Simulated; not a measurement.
# Σ3 (112)[1-10] symmetric tilt boundary in a CdSe-HgSe solid solution (48 atoms): cheaper and dearer calculations compared, part 2 of 4

Aim: see how far forces, energy and pressure of Σ3 (112)[1-10] symmetric tilt boundary in a CdSe-HgSe solid solution (48 atoms) move when the settings change, and what each change costs. A setting counts as converged where the r.m.s. difference of forces stays under 1 % of the r.m.s. force.

Kohn-Sham DFT, PBE, PAW (set soft_2, large core), plane waves.

The cell: 7 Hg, 24 Se and 17 Cd. The cell is under 6 Å thick along one periodic direction. The host structure and its lattice constant were typed by rule, without a check against the phase diagram. No spin–orbit coupling is included.

So far. Step 3 (Support functions medium): Forces differ from the reference by 0.54 meV/Å r.m.s., 0.26 % of their size, well within a tolerance of 1 %; the energy by -1.7 meV/atom. It took 2.4 min and 22 cycles; the reference's time can't be set against it, since the two runs asked for unlike analyses.

### 4. Cutoff 300 eV

A lower cutoff means fewer plane waves; the question is what that does to the forces. It goes from 420 to 300 eV.

This step: Kohn-Sham DFT, PBE, PAW (set soft_2, large core), plane waves.

input.yaml

```yaml
crystal:
  lattice:
    - [4.2973, 0.0, 0.0]
    - [0.0, 10.52619, 0.0]
    - [0.0, 0.0, 30.70584]
  atoms:
    [... the 48 atom lines of step 2 ...]
kpoints:
  mp_grid: { grid: [3, 1, 1] }
hamiltonian:
  xc: pbe
  pseudopotentials: { kind: paw, core: large }
scf:
  occupations: { method: fermi_dirac, width: 0.05 }
output:
  forces: true
  stress: true
  populations: true
  dos:
    method: { smearing: { sigma: 0.08 } }
    de: 0.1
    projected:
      site_lists:
        Cd: [Cd]
        Hg: [Hg]
        Se: [Se]
        lower_grain: [0, 1, 2, 3, 4, 5, 6, 7, 8, 9, 10, 11, 12, 13, 14, 15, 16, 17, 18, 19, 20, 21, 22, 23]
        upper_grain: [24, 25, 26, 27, 28, 29, 30, 31, 32, 33, 34, 35, 36, 37, 38, 39, 40, 41, 42, 43, 44, 45, 46, 47]
  eigenvalues: true
basis:
  ecutwfc: "300 eV"
```

On the command line:

```sh
$ dft run input.yaml --threads 4 --pin off --max-ram 8192MiB --backend cpu --events-out ev --progress --plain --runs-dir out
```

Numbers of over 12 decimals in the logs are rounded to 6 here.

The program printed:

```text
Warning: basis.ecutwfc = 300 eV is below the records' recommended 420 eV, and the density's cutoff is lower with it unless basis.ecutrho_ratio is high enough to keep the records' density cutoff: compare with a run at a higher cutoff
[...]
Crystal: 48 atoms, lattice volume = 1388.954 Å³
Basis set: ecut = 300 eV, 16279 PW (Γ), exchange–correlation on 50×120×360 points (8 copies of the dense FFT grid, shifted against one another)
Bands: 341, of which v1, the nominal top of the filled ones, is band 284 counted from 1 (283 counted from 0)
Symmetry: 2 space group operations
[...]
k-points: 2 of 3
[...]
SCF iter   1: F=—  HF=-279284.494355 eV  |F-HF|=—  |Δ(HF+E_count)|=         —  Δρ=2.80e-2  dr2=2.52e1  ethr=3.10e-3  ⟨swp⟩=7.5  Hψ=2786  notcnv=0  defer=78
[...]
SCF iter  17: F=-279279.737464 eV  HF=-279279.737464 eV  |F-HF|=5.40e-8  |Δ(HF+E_count)|=   1.98e-8  Δρ=1.56e-6  dr2=8.38e-8  ethr=1.76e-11  ⟨swp⟩=15.0  Hψ=4192  notcnv=0
SCF 1 converged in 17 iterations: F = -279279.737464 eV  dr2 = 8.38e-8
[...]
SCF converged after 17 iterations
Free energy (F): -279279.737464 eV
[...]
Internal energy: -279279.639568 eV  (E = F + TS)
E sigma→0 (E₀):  -279279.688516 eV
Entropy (-TS):   -0.097896 eV (-2.040 meV/atom)
Fermi energy:    6.661092 eV
[...]
--- Forces (eV/Å), atoms counted from 1 ---
  atom   1  Hg     0.00000000     0.31298612     0.04465408
  atom   2  Se     0.00000000     0.04533905     0.12119821
  atom   3  Hg     0.00000000    -0.37441514    -0.02990254
  atom   4  Se     0.00000000     0.07384807    -0.30898113
  atom   5  Hg     0.00000000     0.16370667     0.08172332
  atom   6  Se     0.00000000    -0.01649318    -0.11058706
  atom   7  Cd     0.00000000     0.06052136     0.02016895
  atom   8  Se     0.00000000     0.06436067    -0.07811254
  atom   9  Cd     0.00000000    -0.29836318     0.10160354
  atom  10  Se     0.00000000     0.06911488    -0.02694329
  atom  11  Cd     0.00000000    -0.01176132    -0.03709526
  atom  12  Se     0.00000000     0.10182647    -0.20136585
  atom  13  Hg     0.00000000    -0.09519964    -0.00500366
  atom  14  Se     0.00000000     0.18160678     0.36605310
[...]
atom  47  Hg     0.00000000     0.35784406    -0.58020574
  atom  48  Se     0.00000000     0.09275765     0.30556490
  max |Σ_I F_I| component: 1.11e-5 eV/Å
--- Stress (GPa, compression-positive) ---
        3.796695       0.000000       0.000000
        0.000000       3.008433       0.003480
        0.000000       0.003480       2.677599
  P = ⅓ Tr σ = 3.1609 GPa (31.609 kbar)
--- Band table (eV) ---
[...]
--- Löwdin populations: 48 sites ---
  site symbol       q [e]
     0     Hg     10.9109
     1     Se      7.0067
     2     Hg     11.0153
[...]
47     Se      7.0302
  spilling = 0.008351 (of n_electrons = 568.000000)
```

It took 39 s on 4 threads of Arm Neoverse V2, shared host; peak memory 2.5 GiB; 2.5 min of CPU time.

The program notes that the cutoff lies under the one recommended for these potentials.

Forces differ from the reference by 3.9 meV/Å r.m.s., 1.9 % of their size, over a tolerance of 1 %; the energy by +70 meV/atom and the pressure by +0.14 GPa. The setting is coarser than the default on purpose.

### 5. Cutoff 250 eV

The basis is cut, and this run measures the price in accuracy. It goes from 420 to 250 eV.

input.yaml: that of step 4 with these lines changed.

```diff
@@ -30,2 +30,2 @@
 basis:
-  ecutwfc: "300 eV"
+  ecutwfc: "250 eV"
```

The program printed:

```text
[...]
Crystal: 48 atoms, lattice volume = 1388.954 Å³
Basis set: ecut = 250 eV, 12531 PW (Γ), exchange–correlation on 48×120×320 points (8 copies of the dense FFT grid, shifted against one another)
Bands: 341, of which v1, the nominal top of the filled ones, is band 284 counted from 1 (283 counted from 0)
Symmetry: 2 space group operations
[...]
k-points: 2 of 3
[...]
SCF iter   1: F=—  HF=-279250.429002 eV  |F-HF|=—  |Δ(HF+E_count)|=         —  Δρ=2.71e-2  dr2=2.36e1  ethr=3.10e-3  ⟨swp⟩=7.5  Hψ=2731  notcnv=0  defer=73
[...]
SCF iter  17: F=-279246.143494 eV  HF=-279246.143495 eV  |F-HF|=2.24e-8  |Δ(HF+E_count)|=   1.80e-8  Δρ=1.24e-6  dr2=4.64e-8  ethr=1.76e-11  ⟨swp⟩=15.5  Hψ=3619  notcnv=0
SCF 1 converged in 17 iterations: F = -279246.143494 eV  dr2 = 4.64e-8
[...]
SCF converged after 17 iterations
Free energy (F): -279246.143494 eV
[...]
Internal energy: -279246.047012 eV  (E = F + TS)
E sigma→0 (E₀):  -279246.095253 eV
Entropy (-TS):   -0.096483 eV (-2.010 meV/atom)
Fermi energy:    6.660139 eV
[...]
--- Forces (eV/Å), atoms counted from 1 ---
  atom   1  Hg     0.00000000     0.32119411     0.04451730
  atom   2  Se     0.00000000     0.04358587     0.12969981
  atom   3  Hg     0.00000000    -0.39707651     0.00836770
  atom   4  Se     0.00000000     0.06403932    -0.31883862
  atom   5  Hg     0.00000000     0.15993244     0.09340202
  atom   6  Se     0.00000000    -0.01782322    -0.10935500
  atom   7  Cd     0.00000000     0.06186115     0.01585810
  atom   8  Se     0.00000000     0.06465593    -0.07456132
  atom   9  Cd     0.00000000    -0.29047049     0.10953768
  atom  10  Se     0.00000000     0.06188686    -0.03677025
  atom  11  Cd     0.00000000    -0.00246368    -0.03197136
  atom  12  Se     0.00000000     0.09259001    -0.20501524
  atom  13  Hg     0.00000000    -0.09466776    -0.01229130
  atom  14  Se     0.00000000     0.18250294     0.37157179
[...]
atom  47  Hg     0.00000000     0.34382610    -0.55132347
  atom  48  Se     0.00000000     0.13077365     0.29640754
  max |Σ_I F_I| component: 5.14e-5 eV/Å
--- Stress (GPa, compression-positive) ---
        3.660075       0.000000       0.000000
        0.000000       2.761180       0.003341
        0.000000       0.003341       2.497605
  P = ⅓ Tr σ = 2.9730 GPa (29.730 kbar)
--- Band table (eV) ---
[...]
--- Löwdin populations: 48 sites ---
  site symbol       q [e]
     0     Hg     10.9116
     1     Se      7.0106
     2     Hg     11.0150
[...]
47     Se      7.0333
  spilling = 0.008320 (of n_electrons = 568.000000)
```

Wall time 31 s (4 threads); peak memory 2 GiB; 2 min of CPU time.

Forces differ from the reference by 13 meV/Å r.m.s., 6.2 % of their size, far over a tolerance of 1 %; the energy by +770 meV/atom and the pressure by -0.053 GPa. The setting is coarser than the default on purpose.

### 6. Functional PBEsol

PBEsol restores the gradient expansion of exchange for slowly varying densities and usually gives shorter bonds in solids than PBE.

This step: Kohn-Sham DFT, PBEsol, PAW (set soft_2, large core), plane waves.

input.yaml: that of step 5 with these lines changed.

```diff
@@ -10,3 +10,3 @@
 hamiltonian:
-  xc: pbe
+  xc: pbesol
   pseudopotentials: { kind: paw, core: large }
@@ -19,3 +19,3 @@
   dos:
-    method: { smearing: { sigma: 0.08 } }
+    method: { smearing: { sigma: 0.15 } }
     de: 0.1
@@ -29,3 +29 @@
   eigenvalues: true
-basis:
-  ecutwfc: "250 eV"
```

The program printed:

```text
[...]
Crystal: 48 atoms, lattice volume = 1388.954 Å³
Basis set: ecut = 420 eV, 27115 PW (Γ), exchange–correlation on 60×144×432 points (8 copies of the dense FFT grid, shifted against one another)
Bands: 341, of which v1, the nominal top of the filled ones, is band 284 counted from 1 (283 counted from 0)
Symmetry: 2 space group operations
[...]
k-points: 2 of 3
[...]
SCF iter   1: F=—  HF=-275994.500033 eV  |F-HF|=—  |Δ(HF+E_count)|=         —  Δρ=2.77e-2  dr2=2.76e1  ethr=3.10e-3  ⟨swp⟩=8.0  Hψ=2997  notcnv=0  defer=61
[...]
SCF iter  16: F=—  HF=-275989.525181 eV  |F-HF|=—  |Δ(HF+E_count)|=   4.67e-8  Δρ=2.83e-6  dr2=3.74e-7  ethr=4.42e-10  ⟨swp⟩=2.5  Hψ=971  notcnv=0  defer=94
SCF iter  17: F=-275989.525181 eV  HF=-275989.525181 eV  |F-HF|=3.09e-8  |Δ(HF+E_count)|=   1.23e-8  Δρ=1.37e-6  dr2=5.65e-8  ethr=1.76e-11  ⟨swp⟩=14.0  Hψ=4423  notcnv=0
SCF 1 converged in 17 iterations: F = -275989.525181 eV  dr2 = 5.65e-8
[...]
SCF converged after 17 iterations
Free energy (F): -275989.525181 eV
[...]
Internal energy: -275989.422953 eV  (E = F + TS)
E sigma→0 (E₀):  -275989.474067 eV
Entropy (-TS):   -0.102228 eV (-2.130 meV/atom)
Fermi energy:    6.499901 eV
[...]
Σ components = -275989.525181   (vs F -275989.525181, Δ=0.00e0)
--- Forces (eV/Å), atoms counted from 1 ---
  atom   1  Hg     0.00000000     0.31949907     0.04612788
  atom   2  Se     0.00000000     0.02965016     0.10345002
  atom   3  Hg     0.00000000    -0.42880394    -0.01898764
  atom   4  Se     0.00000000     0.07135483    -0.35151280
[...]
atom  48  Se     0.00000000     0.11365180     0.29465550
  max |Σ_I F_I| component: 4.25e-5 eV/Å
--- Stress (GPa, compression-positive) ---
        0.964978       0.000000       0.000000
        0.000000      -0.022145      -0.004313
        0.000000      -0.004313      -0.287644
  P = ⅓ Tr σ = 0.2184 GPa (2.184 kbar)
--- Band table (eV) ---
[...]
--- Löwdin populations: 48 sites ---
  site symbol       q [e]
     0     Hg     10.9179
     1     Se      6.9892
     2     Hg     11.0225
[...]
47     Se      7.0134
  spilling = 0.008654 (of n_electrons = 568.000000)
```

The job ended after 62 s (4 threads; peak memory 3.7 GiB; 4.1 min of CPU time).

Forces differ from the reference by 29 meV/Å r.m.s., 14 % of their size; the pressure by -2.8 GPa.

### 7. Spin polarised

Spin is switched on, but no starting moments are typed.

This step: Kohn-Sham DFT, PBE, PAW (set soft_2, large core), plane waves.

input.yaml: that of step 6 with these lines changed.

```diff
@@ -10,3 +10,3 @@
 hamiltonian:
-  xc: pbesol
+  xc: pbe
   pseudopotentials: { kind: paw, core: large }
@@ -14,2 +14,3 @@
   occupations: { method: fermi_dirac, width: 0.05 }
+  lower_state_search: "off"
 output:
@@ -19,3 +20,3 @@
   dos:
-    method: { smearing: { sigma: 0.15 } }
+    method: { smearing: { sigma: 0.08 } }
     de: 0.1
@@ -29 +30,3 @@
   eigenvalues: true
+magnetization:
+  spin_polarized: true
```

The program printed:

```text
[...]
Crystal: 48 atoms, lattice volume = 1388.954 Å³
Basis set: ecut = 420 eV, 27115 PW (Γ), exchange–correlation on 60×144×432 points (8 copies of the dense FFT grid, shifted against one another)
Bands: 341, of which v1, the nominal top of the filled ones, is band 284 counted from 1 (283 counted from 0)
Symmetry: 2 space group operations
[...]
k-points: 2 of 3
[...]
SCF iter   1: F=—  HF=-279288.137370 eV  |F-HF|=—  |Δ(HF+E_count)|=         —  Δρ=1.46e-2 (↑1.46e-2 ↓1.46e-2)  dr2=2.58e1  dr2_m=0.00e0  M=0.000 μB ∫|m|=0.000 μB  β_m=0.30  ethr=3.10e-3  ⟨swp⟩=8.0  Hψ=3002  notcnv=0  defer=60
[...]
spin=Collinear: Kerker preconditioning applied to the charge; magnetization (m = ρ↑ − ρ↓) channel mixes plain (no charge-response kernel on spin).
SCF iter   2: F=—  HF=-279285.512754 eV  |F-HF|=—  |Δ(HF+E_count)|=    2.62e0  Δρ=9.90e-3 (↑9.90e-3 ↓9.90e-3)  dr2=1.24e1  dr2_m=0.00e0  M=0.000 μB ∫|m|=0.000 μB  β_m=0.60  ethr=3.10e-3  ⟨swp⟩=1.0  Hψ=786  notcnv=0  defer=92
[...]
spin=Collinear: Resta preconditioning applied to the charge; magnetization (m = ρ↑ − ρ↓) channel mixes plain (no charge-response kernel on spin).
SCF iter   3: F=—  HF=-279284.227068 eV  |F-HF|=—  |Δ(HF+E_count)|=    1.29e0  Δρ=5.43e-3 (↑5.43e-3 ↓5.43e-3)  dr2=4.38e1  dr2_m=0.00e0  M=0.000 μB ∫|m|=0.000 μB  β_m=0.49  ethr=2.19e-3  ⟨swp⟩=3.0  Hψ=1656  notcnv=0  defer=95  recentre
SCF iter   4: F=—  HF=-279283.456039 eV  |F-HF|=—  |Δ(HF+E_count)|=   7.71e-1  Δρ=3.89e-3 (↑3.89e-3 ↓3.89e-3)  dr2=5.32e0  dr2_m=0.00e0  M=0.000 μB ∫|m|=0.000 μB  β_m=0.53  ethr=2.19e-3  ⟨swp⟩=2.5  Hψ=913  notcnv=0  defer=91
[...]
SCF iter  21: F=-279283.123151 eV  HF=-279283.123151 eV  |F-HF|=4.42e-9  |Δ(HF+E_count)|=   2.05e-8  Δρ=3.02e-7 (↑2.13e-7 ↓3.02e-7)  dr2=1.01e-8  dr2_m=5.99e-10  M=0.682 μB ∫|m|=0.784 μB  β_m=0.72  ethr=9.07e-12  ⟨swp⟩=2.0  Hψ=3522  notcnv=0
SCF iter  22: F=-279283.123151 eV  HF=-279283.123151 eV  |F-HF|=4.02e-9  |Δ(HF+E_count)|=   3.90e-9  Δρ=1.55e-7 (↑1.54e-7 ↓1.55e-7)  dr2=5.60e-9  dr2_m=2.16e-10  M=0.682 μB ∫|m|=0.784 μB  ethr=1.77e-12  ⟨swp⟩=2.2  Hψ=3543  notcnv=0
SCF 1 converged in 22 iterations: F = -279283.123151 eV  dr2 = 5.60e-9
[...]
SCF converged after 22 iterations
Magnetization: 0.6817 μB (284.3409 up, 283.6591 down)
Absolute magnetization: 0.7779 μB (∫|ρ↑−ρ↓|, with the PAW one-centre terms)
[...]
Per-site moments (μB) at R_I (Å): [(0.00645182, 1.080529), (0.00983454, 1.082665), (0.00124207, 1.068398), (0.00262915, 1.068398), (0.000196379, 1.087199), [...]
Free energy (F): -279283.123151 eV
[...]
Internal energy: -279283.052919 eV  (E = F + TS)
E sigma→0 (E₀):  -279283.088035 eV
Entropy (-TS):   -0.070232 eV (-1.463 meV/atom)
Fermi energy:    6.679202 eV
[...]
Σ components = -279283.123151   (vs F -279283.123151, Δ=0.00e0)
--- Forces (eV/Å), atoms counted from 1 ---
  atom   1  Hg     0.00000000     0.30114623     0.05170897
  atom   2  Se     0.00000000     0.04504668     0.11491754
  atom   3  Hg     0.00000000    -0.36690947    -0.02692164
  atom   4  Se     0.00000000     0.06713265    -0.31032491
[...]
atom  48  Se     0.00000000     0.09646694     0.29407315
  max |Σ_I F_I| component: 1.22e-6 eV/Å
--- Stress (GPa, compression-positive) ---
        3.698665       0.000000       0.000000
        0.000000       2.842932       0.001523
        0.000000       0.001523       2.552088
  P = ⅓ Tr σ = 3.0312 GPa (30.312 kbar)
--- Band table (eV) ---
[...]
--- Löwdin populations: 48 sites ---
  site symbol       q [e]    m [muB]
     0     Hg     10.9115     0.0021
     1     Se      7.0061     0.0138
     2     Hg     11.0164    -0.0003
[...]
47     Se      7.0290    -0.0028
  spilling = 0.008382 (of n_electrons = 568.000000)
```

Run time: 2.4 min. Hardware: 4 threads; peak memory 5.1 GiB.

The program notes that spin was on with no starting moments and it cut back its work space to fit the memory limit.

Keys that differ from the reference: magnetization.spin_polarized = true and scf.lower_state_search = "off".

Forces differ from the reference by 6.3 meV/Å r.m.s., 3.0 % of their size; the energy by -0.25 meV/atom. It took 2.4 min and 22 cycles; the reference's time can't be set against it, since the two runs asked for unlike analyses.

The run gave:

```
free energy                             : -279283.1232 eV
free energy per atom                    : -5818.3984 eV/atom
SCF cycles                              : 22
pressure                                : 3.031 GPa
r.m.s. force component                  : 0.2093 eV/Å
longest force                           : 1.005 eV/Å
Fermi energy                            : 6.679 eV
levels partly filled by over 2 per cent : 11
total moment                            : 0.6817 μB
absolute moment                         : 0.7779 μB
spilling of the projection              : 0.008382
```

Length of the force by element and coordination:

| element | coordination | atoms | mean length of the force (eV/Å) | spread | least | most |
| --- | --- | --- | --- | --- | --- | --- |
| Cd | all | 17 | 0.234 | 0.183 | 0.0334 | 0.594 |
| Cd | 3 | 3 | 0.475 | 0.157 | 0.254 | 0.594 |
| Cd | 4 | 13 | 0.175 | 0.144 | 0.0334 | 0.543 |
| Cd | 5 | 1 | 0.280 | 0 | 0.280 | 0.280 |
| Hg | all | 7 | 0.260 | 0.185 | 0.0965 | 0.645 |
| Hg | 2 | 1 | 0.368 | 0 | 0.368 | 0.368 |
| Hg | 4 | 6 | 0.241 | 0.194 | 0.0965 | 0.645 |
| Se | all | 24 | 0.301 | 0.283 | 0.0484 | 1.00 |
| Se | 3 | 4 | 0.239 | 0.101 | 0.0731 | 0.331 |
| Se | 4 | 20 | 0.313 | 0.305 | 0.0484 | 1.00 |

Löwdin charges by element and coordination (they lack the spilled electrons, 0.099 e an atom on average):

```csv
element,coordination,atoms,mean charge (e),spread,least,most
Cd,all,17,1.21,0.0558,1.09,1.25
Cd,3,3,1.09,0.0028,1.09,1.10
Cd,4,13,1.24,0.012,1.20,1.25
Cd,5,1,1.22,0,1.22,1.22
Hg,all,7,1.08,0.0421,0.984,1.12
Hg,2,1,0.984,0,0.984,0.984
Hg,4,6,1.10,0.0136,1.08,1.12
Se,all,24,-0.976,0.0689,-1.05,-0.748
Se,3,4,-0.890,0.0993,-1.03,-0.748
Se,4,20,-0.993,0.0445,-1.05,-0.920
```

By region:

```
     region  atoms  mean length of the force (eV/Å)
lower grain     24                            0.285
upper grain     24                            0.257
```

Magnetic moments by element and coordination:

```
element  coordination  atoms  mean moment (μB)  spread    least     most
     Cd           all     17            4.0e-4   0.001  -4.0e-4   0.0042
     Cd             3      3           -3.0e-4  1.0e-4  -4.0e-4  -1.0e-4
     Cd             4     13            5.0e-4  0.0011  -1.0e-4   0.0042
     Cd             5      1            7.0e-4       0   7.0e-4   7.0e-4
     Hg           all      7            0.0018  0.0022  -1.0e-4   0.0065
     Hg             2      1            0.0012       0   0.0012   0.0012
     Hg             4      6            0.0019  0.0024  -1.0e-4   0.0065
     Se           all     24            0.0179  0.0423  -0.0019    0.174
     Se             3      4            0.0928  0.0627  -0.0019    0.174
     Se             4     20            0.0029  0.0036  -0.0014   0.0102
```

Density of states as counts of states in windows of 1 eV (from the Fermi level), total and the larger projections:

| from (eV) | to (eV) | total up | total down | lower grain | upper grain | Cd d | Se p | Hg d |
| --- | --- | --- | --- | --- | --- | --- | --- | --- |
| -10 | -9 | 0.3 | 0.3 | 0.0 | 0.5 | 0.5 | 0.0 | 0.0 |
| -9 | -8 | 74.1 | 74.0 | 58.0 | 90.0 | 141.9 | 4.2 | 0.7 |
| -8 | -7 | 16.1 | 16.1 | 22.5 | 9.7 | 20.0 | 1.6 | 9.6 |
| -7 | -6 | 29.5 | 29.6 | 39.2 | 19.8 | 0.9 | 3.5 | 53.2 |
| -6 | -5 | 3.7 | 3.7 | 5.2 | 2.1 | 0.2 | 3.8 | 0.5 |
| -5 | -4 | 14.8 | 14.8 | 12.8 | 16.5 | 0.8 | 17.3 | 1.3 |
| -4 | -3 | 6.3 | 6.3 | 6.1 | 6.2 | 0.4 | 9.0 | 0.5 |
| -3 | -2 | 19.9 | 19.7 | 18.8 | 19.2 | 1.1 | 34.5 | 1.2 |
| -2 | -1 | 20.6 | 20.6 | 19.9 | 19.8 | 1.4 | 36.0 | 1.3 |
| -1 | 0 | 6.9 | 6.4 | 7.0 | 5.9 | 0.3 | 11.3 | 0.5 |
| 0 | 1 | 2.1 | 2.9 | 2.5 | 1.9 | 0.0 | 2.5 | 0.1 |
| 1 | 2 | 4.0 | 4.0 | 3.6 | 3.0 | 0.0 | 2.5 | 0.0 |
| 2 | 3 | 10.8 | 10.7 | 8.2 | 6.4 | 0.0 | 5.4 | 0.0 |
| 3 | 4 | 12.7 | 12.7 | 5.8 | 7.7 | 0.0 | 5.1 | 0.0 |
| 4 | 5 | 10.3 | 10.3 | 1.4 | 1.8 | 0.0 | 1.5 | 0.0 |

The curve was stored every 0.10 eV, coarse against its broadening of 0.08 eV, so these counts are rough.

Between -26 and -10 eV lie 48 more states.

The stored curve holds about 432 of the 568 electrons; the rest, give or take the few that broadening carries across the Fermi level, lie in deeper levels below its range.

The levels nearest the highest filled one (over half full), pooled over k-points and spins:

| level less the highest filled one (eV) | occupation |
| --- | --- |
| -0.104 | 0.984 |
| -0.0902 | 0.979 |
| -0.09 | 0.979 |
| -0.0271 | 0.93 |
| -0.0161 | 0.915 |
| 0 | 0.886 |
| 0.109 | 0.469 |
| 0.219 | 0.089 |
| 0.238 | 0.063 |
| 0.243 | 0.057 |
| 0.246 | 0.054 |
| 0.254 | 0.046 |

(Continued in part 3 of 4.)

[Logs are printed without paths, hosts, clocks, repeated set-up lines and the standing remarks that a program may print on its own settings, such as how far it seeks lower states.]

[Hosts, paths, dates, database ids (printed as entryN), source tags and the programs' standing remarks are cut or masked in the printed files.]
